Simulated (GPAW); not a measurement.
```
! title: Screening of a field by MoSi2P4 monolayer
! method: GPAW, PAW setups; slab in vacuum (and 2 further levels or steps)
! program: GPAW 26.7.0
! settings of one run: mode pw, cutoff 400 eV, PBE, k mesh (9, 9), fermi-dirac smearing, smearing width 0.05 eV, nbands 200, dipole on, probe 5.8 Å, vac 8 Å
! cost: 10 runs, 45 min in all on 1 thread of Arm Neoverse V2, shared host (the runs of this entry)
! notes: The layer’s cell and atoms come from the relaxation; spin-orbit coupling and temperature are left out.
! work function, upper and lower face (Fermi level placed in the gap by the smearing): 4.979 and 4.988 eV
! ionisation energy from the upper face (highest filled level on the mesh): 5.43 eV
! electron affinity from the upper face (lowest empty Kohn-Sham level on the mesh): 4.53 eV
! dipole along the normal: 5.1e-4 e Å
! induced dipole per field: 0.648 e Å per V/Å
! out-of-plane polarisability per area, α/(ε0 A): 11.3 Å
CELL_PARAMETERS angstrom
3.46080 0.00000 0.00000
-1.73040 2.99715 0.00000
0.00000 0.00000 25.46430
ATOMIC_POSITIONS crystal
P 0.00000 0.00000 0.31417
Si 0.33333 0.66667 0.35495
P 0.33333 0.66667 0.44383
Mo 0.00000 0.00000 0.50000
P 0.33333 0.66667 0.55617
Si 0.33333 0.66667 0.64505
P 0.00000 0.00000 0.68584
```

[Logs are printed without paths, hosts, clocks, repeated set-up lines and the standing remarks that a program may print on its own settings, such as how far it seeks lower states.]

[Hosts, paths, dates, database ids (printed as entryN), source tags and the programs' standing remarks are cut or masked in the printed files.]
